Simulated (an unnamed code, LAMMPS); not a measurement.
# Liquid (K,Li)2CO3 at 1100 K (102 atoms): a short ab initio trajectory, part 2 of 2

Aim: follow liquid (K,Li)2CO3 at 1100 K (102 atoms) for a short time with forces from DFT, then look at structure and electrons in the last frame.

unnamed code; Kohn-Sham DFT, PBE, PAW (set soft_2), plane waves.

The cell: 17 C, 51 O, 13 K and 21 Li. The starting topology of bonds comes from the classical model. The Brillouin zone is sampled at Γ only, in a cell whose shortest periodic width is 11 Å.

So far, density (g/cm³): step 5 (local order late in the run) 1.85.

## 6. Single point at the last frame

The last frame is solved again with fuller output, to read the electronic structure of a thermally displaced geometry.

input.yaml reads:

```yaml
crystal:
  lattice:
    - [11.45401, 0.0, 0.0]
    - [0.0, 11.45401, 0.0]
    - [0.0, 0.0, 11.45401]
  atoms:
    - { symbol: C, position: [0.69478, 0.1616, 0.62057] }
    - { symbol: O, position: [0.70277, 0.14147, 0.73231] }
    - { symbol: O, position: [0.58488, 0.13714, 0.57479] }
    - { symbol: O, position: [0.77422, 0.20327, 0.556] }
    - { symbol: C, position: [0.18125, 0.4782, 0.15474] }
    - { symbol: O, position: [0.27359, 0.41078, 0.14723] }
    - { symbol: O, position: [0.17478, 0.55558, 0.23593] }
    - { symbol: O, position: [0.09606, 0.45644, 0.08671] }
    - { symbol: C, position: [0.94249, 0.66125, 0.5042] }
    - { symbol: O, position: [0.05426, 0.67655, 0.46512] }
    - { symbol: O, position: [0.90616, 0.76732, 0.55985] }
    - { symbol: O, position: [0.88662, 0.56624, 0.5314] }
    - { symbol: C, position: [0.45538, 0.71351, 0.07567] }
    - { symbol: O, position: [0.39208, 0.61525, 0.05417] }
    - { symbol: O, position: [0.41106, 0.81141, 0.10944] }
    - { symbol: O, position: [0.57248, 0.69486, 0.06859] }
    - { symbol: C, position: [0.84654, 0.46297, 0.82013] }
    - { symbol: O, position: [0.81961, 0.39076, 0.74257] }
    - { symbol: O, position: [0.80116, 0.56994, 0.82127] }
    - { symbol: O, position: [0.91182, 0.41641, 0.91015] }
    - { symbol: C, position: [0.52188, 0.08314, 0.25901] }
    - { symbol: O, position: [0.56737, 0.97139, 0.23478] }
    - { symbol: O, position: [0.41171, 0.08489, 0.25954] }
    - { symbol: O, position: [0.59914, 0.1717, 0.30195] }
    - { symbol: C, position: [0.91565, 0.27559, 0.28622] }
    - { symbol: O, position: [0.9503, 0.35333, 0.36558] }
    - { symbol: O, position: [0.83598, 0.31649, 0.20966] }
    - { symbol: O, position: [0.9627, 0.1675, 0.27632] }
    - { symbol: C, position: [0.86667, 0.70286, 0.13841] }
    - { symbol: O, position: [0.96286, 0.66811, 0.09056] }
    - { symbol: O, position: [0.82028, 0.81237, 0.1132] }
    - { symbol: O, position: [0.80604, 0.62624, 0.21097] }
    - { symbol: C, position: [0.2629, 0.90667, 0.69239] }
    - { symbol: O, position: [0.18624, 0.84296, 0.62138] }
    - { symbol: O, position: [0.26213, 0.88688, 0.79856] }
    - { symbol: O, position: [0.35524, 0.97271, 0.63673] }
    - { symbol: C, position: [0.16912, 0.20221, 0.57331] }
    - { symbol: O, position: [0.20482, 0.23661, 0.46752] }
    - { symbol: O, position: [0.23473, 0.248, 0.65802] }
    - { symbol: O, position: [0.0921, 0.11686, 0.57563] }
    - { symbol: C, position: [0.59518, 0.50936, 0.47767] }
    - { symbol: O, position: [0.59834, 0.605, 0.41688] }
    - { symbol: O, position: [0.52313, 0.48842, 0.55645] }
    - { symbol: O, position: [0.67871, 0.42207, 0.45513] }
    - { symbol: C, position: [0.16503, 0.89672, 0.28365] }
    - { symbol: O, position: [0.20946, 0.78873, 0.29884] }
    - { symbol: O, position: [0.07261, 0.93416, 0.35588] }
    - { symbol: O, position: [0.20282, 0.95252, 0.1919] }
    - { symbol: C, position: [0.40422, 0.08132, 0.93396] }
    - { symbol: O, position: [0.45752, 0.01443, 0.00768] }
    - { symbol: O, position: [0.45825, 0.09824, 0.83783] }
    - { symbol: O, position: [0.29236, 0.13185, 0.94221] }
    - { symbol: C, position: [0.6526, 0.81649, 0.7214] }
    - { symbol: O, position: [0.74847, 0.86229, 0.76115] }
    - { symbol: O, position: [0.5492, 0.85249, 0.7771] }
    - { symbol: O, position: [0.63405, 0.75214, 0.63211] }
    - { symbol: C, position: [0.9668, 0.0656, 0.92813] }
    - { symbol: O, position: [0.90804, 0.1551, 0.93916] }
    - { symbol: O, position: [0.94126, 0.99407, 0.8191] }
    - { symbol: O, position: [0.03578, 0.02886, 0.00442] }
    - { symbol: C, position: [0.21644, 0.553, 0.74847] }
    - { symbol: O, position: [0.28601, 0.57358, 0.65181] }
    - { symbol: O, position: [0.25747, 0.46786, 0.82101] }
    - { symbol: O, position: [0.11342, 0.58917, 0.78895] }
    - { symbol: C, position: [0.62476, 0.3592, 0.94582] }
    - { symbol: O, position: [0.69876, 0.25951, 0.97581] }
    - { symbol: O, position: [0.5473, 0.33821, 0.88266] }
    - { symbol: O, position: [0.65415, 0.44366, 0.01615] }
    - { symbol: K, position: [0.71773, 0.78013, 0.33549] }
    - { symbol: K, position: [0.67917, 0.91096, 0.95987] }
    - { symbol: K, position: [0.5039, 0.60299, 0.78736] }
    - { symbol: K, position: [0.0527, 0.35745, 0.7748] }
    - { symbol: K, position: [0.31675, 0.04063, 0.42986] }
    - { symbol: K, position: [0.424, 0.35502, 0.67483] }
    - { symbol: K, position: [0.86346, 0.97774, 0.61794] }
    - { symbol: K, position: [0.15341, 0.44709, 0.48269] }
    - { symbol: K, position: [0.4177, 0.7302, 0.51719] }
    - { symbol: K, position: [0.17827, 0.21921, 0.15711] }
    [... 18 atom lines left out ...]
    - { symbol: Li, position: [0.29644, 0.69129, 0.20727] }
    - { symbol: Li, position: [0.81546, 0.33145, 0.05155] }
    - { symbol: Li, position: [0.42702, 0.8963, 0.86039] }
    - { symbol: Li, position: [0.18305, 0.02839, 0.03268] }
    - { symbol: Li, position: [0.78775, 0.64089, 0.64614] }
    - { symbol: Li, position: [0.59242, 0.18357, 0.86306] }
kpoints:
  mp_grid: { grid: [1, 1, 1] }
hamiltonian:
  xc: pbe
scf:
  occupations: { method: fermi_dirac, width: 0.025 }
output:
  forces: true
  stress: true
  populations: intrinsic
  dos:
    method: { smearing: { sigma: 0.1 } }
    de: 0.1
    projected: { site_lists: { C: [C], K: [K], Li: [Li], O: [O] } }
  eigenvalues: true
  write_density: true
  write_potential: true
  volumetric_format: npy
```

Command:

```sh
dft run input.yaml --threads 4 --pin off --max-ram 8192MiB --backend cpu --events-out ev --progress --plain --runs-dir out
```

Run time: 22 s. Hardware: 4 threads of Arm Neoverse V2, shared host; peak memory 1.9 GiB.

Numbers from this run:

```yaml
free_energy: -57535.8399 eV
free_energy_per_atom: -564.0769 eV/atom
scf_cycles: 11
pressure: -2.635 GPa
r_m_s_force_component: 1.593 eV/Å
longest_force: 9.753 eV/Å
fermi_energy: 4.513 eV
spacing_of_highest_filled_and_lowest_empty_level: 1.593 eV
```

Length of the force by element:

```csv
element,coordination,atoms,mean length of the force (eV/Å),spread,least,most
C,all,17,3.88,2.04,1.34,9.75
K,all,13,0.758,0.358,0.192,1.41
Li,all,21,0.733,0.418,0.103,1.91
O,all,51,2.59,1.27,0.357,6.52
```

Intrinsic-atomic-orbital charges by element:

```csv
element,coordination,atoms,mean charge (e),spread,least,most
C,all,17,0.580,0.0245,0.545,0.620
K,all,13,0.859,0.012,0.841,0.878
Li,all,21,0.779,0.0159,0.753,0.814
O,all,51,-0.733,0.0742,-0.924,-0.557
```

States in the cell by windows of 1 eV, zero at the Fermi level; the larger projections on atomic orbitals stand beside the total:

```csv
from (eV),to (eV),total,O p,C p,Li s,K s,O s
-10,-9,13.3,7.8,1.6,0.2,0.1,2.5
-9,-8,60.7,39.0,12.9,0.7,0.3,6.4
-8,-7,31.5,19.3,9.0,0.2,0.1,2.3
-7,-6,3.9,2.4,1.1,0.0,0.0,0.3
-6,-5,14.5,13.6,0.1,0.4,0.1,0.1
-5,-4,85.8,82.1,0.3,1.0,0.5,0.3
-4,-3,40.2,39.0,0.1,0.2,0.1,0.1
-3,-2,25.4,24.8,0.0,0.1,0.1,0.0
-2,-1,2.0,1.9,0.0,0.0,0.0,0.0
-1,0,2.0,1.9,0.0,0.0,0.0,0.0
0,1,2.0,0.1,0.1,0.5,0.8,0.3
1,2,15.1,4.3,4.8,1.5,2.3,0.4
2,3,31.3,8.4,9.9,3.0,4.8,0.9
3,4,22.1,1.9,1.4,5.5,4.7,1.1
4,5,36.7,2.2,2.0,5.8,3.1,1.1
```

Between -26 and -10 eV lie 207 more states.

The stored curve holds about 486 of the 554 electrons; the rest, give or take the few that broadening carries across the Fermi level, lie in deeper levels below its range.

The levels nearest the highest filled one (over half full), pooled over k-points and spins:

```csv
level less the highest filled one (eV),occupation
-1.85,2
-1.83,2
-1.72,2
-1.57,2
-0.588,2
0,2
1.59,0
2.12,0
2.26,0
2.37,0
2.50,0
2.62,0
```

Valence density in the bc plane at fractional x = 0.169, with atoms of C and O and K and Li within 0.2 Å of it. It is the smooth field of the valence electrons, not physical close to the nuclei.

Ten steps, logarithmic in the rise over the least value, from '_' (0.0 e/Å³) to '@' (5.6 e/Å³), each cell a mean:
```
::::......______________________________________________________
____......______________________________________________________
__________________________..::::..........______________..______
______________________....::--------====--::..______..::::::..__
____________________....::::----==**####++--..______..::--::..__
____________............::::::--++######++--..______..::::::....
__________..::------::........::==****++==::..__..::::----::::..
____......::==++++==::..______..::------::......::==**##++==::..
__..::----==******==--..________..::::::::++##++==##@@@@%%++::..
....--==++**####**==::......::::........::**%%**==**%%@@%%++::..
__..--==++**####**==::::--++****==::......::--::::--++**++--..__
__..::--==++######++----**%%%%%%**--..__............::::::..____
____....::==##@@%%**----**%%@@@@##==............______....______
..____..::==**####++--::++######++::..__........................
..______..::--==--::....::------::..________..::::----::------::
....________......__________......::::....__::==++****++++++==--
::..________________________..::==++++==::..::++##%%%%######**==
--::______..::--::..______..::==##@@@@##==::::==**####**######++
++--....::++**##**==......::==**%%@@@@%%++::..::--======**##%%%%
**--....==##@@@@%%**--::--==**########++--..____......::++##%%%%
==::....==##@@@@%%**--::--++######++==::..____________..--++****
----....::++####**==::..--==****++--::..________________..::::::
%%@@**....::::--::..__..::--====--::..______________________..--
%%@@**....______________..::::::....__________________________--
```
Columns run along b (11.5 Å), rows up along c (11.5 Å). Atoms in or near the plane, at fractional coordinates: C at (0.48, 0.15), O at (0.56, 0.24), O at (0.84, 0.62), C at (0.20, 0.57), C at (0.90, 0.28), K at (0.45, 0.48), K at (0.22, 0.16), Li at (0.03, 0.03).

Electrostatic potential energy in the bc plane at fractional x = 0.169, with atoms of C and O and K and Li within 0.2 Å of it. With pseudopotentials it is smooth inside the atoms' cores, unlike the true potential.

Ten even steps from '0' (-40 eV) to '9' (8 eV), each cell a mean:
```
77899999999999999999999999999998
99999999999999999999999999999999
99999999999999999999999999999999
99999999999999999999999999999999
99999999999999998756899999999999
99999999999999987325899999999999
99999999999999987557899999999999
99999998899999998888888899768999
99999766799999999999854686103899
99997200589998889999743587214999
99997200589886567899876789889999
99998743589851004899999999999999
99999951279840004799999999988999
99999985689874236899999999999999
99999999999988888999999999999999
99999999999999999999999987775579
99999999999999999889999842330038
99999888899999995114999975630038
89998744578998762003999999975313
89997300158997200358999999998512
99987300158997100689999999999877
77888643579998656899999999999998
33588888899999999999999999999997
33589999999999999999999999999987
```
Columns run along b (11.5 Å; values clipped at the 3rd and 97th percentile), rows up along c (11.5 Å). Atoms in or near the plane, at fractional coordinates: C at (0.48, 0.15), O at (0.56, 0.24), O at (0.84, 0.62), C at (0.20, 0.57), C at (0.90, 0.28), K at (0.45, 0.48), K at (0.22, 0.16), Li at (0.03, 0.03).

Mean intrinsic-atomic-orbital charges: C +0.58, K +0.86, Li +0.78, O -0.73 e.

The surroundings of C65, which bears the longest force, nearest first, numbered as they follow in the input and with coordinates relative to it.

```csv
atom,x,y,z,distance (Å),intrinsic-atomic-orbital charge (e),Fx,Fy,Fz (eV/Å)
C65,0.00,0.00,0.00,0.00,0.61,6.52,-1.59,7.07
O67,-0.89,-0.24,-0.72,1.17,-0.56,-4.90,0.89,-4.22
O68,0.34,0.97,0.81,1.30,-0.72,-1.10,0.54,-1.55
O66,0.85,-1.14,0.34,1.46,-0.92,-1.85,0.48,-0.91
Li102,-0.37,-2.01,-0.95,2.25,0.78,0.52,-0.47,-0.38
Li98,2.18,-0.32,1.21,2.52,0.76,0.70,0.13,-0.20
Li90,2.14,-1.30,-1.14,2.75,0.76,0.13,-0.60,-0.27
Li82,0.65,2.79,0.52,2.92,0.79,0.37,-0.04,0.37
Li89,0.41,-1.81,2.52,3.13,0.81,0.99,0.60,-0.81
C17,2.54,1.19,-1.44,3.15,0.60,-0.84,1.25,3.20
O18,2.23,0.36,-2.33,3.25,-0.67,-0.26,-1.03,-2.10
```

## 7. Outcome

* mean temperature, second half: 1234 K
* temperature swing, second half: 119.3 K
* slope of the conserved energy against time, by least squares: -0.916 meV/atom/ps
* free energy per atom: -564.0769 eV/atom
* pressure: -2.635 GPa
* r.m.s. force component: 1.593 eV/Å
* gap (highest filled to lowest empty level): 1.593 eV
* wall time of the 3 DFT runs: 35 min

What this shows: Over the second half of 252 fs the temperature averages 1234 K with swings of 119 K r.m.s. The conserved energy stays within 0.83 meV/atom, peak to peak. The run spans 0.25 ps, too short for its means to be equilibrium values. Between filled and empty levels lie 1.59 eV (at Γ alone); a semilocal functional tends to put such gaps too low. In a disordered cell it changes from sample to sample and from frame to frame.

Caveats: The pressure of -2.6 GPa is that of one thermal frame at a volume set beforehand, without the kinetic term.

[Logs are printed without paths, hosts, clocks, repeated set-up lines and the standing remarks that a program may print on its own settings, such as how far it seeks lower states.]

[Hosts, paths, dates, database ids (printed as entryN), source tags and the programs' standing remarks are cut or masked in the printed files.]
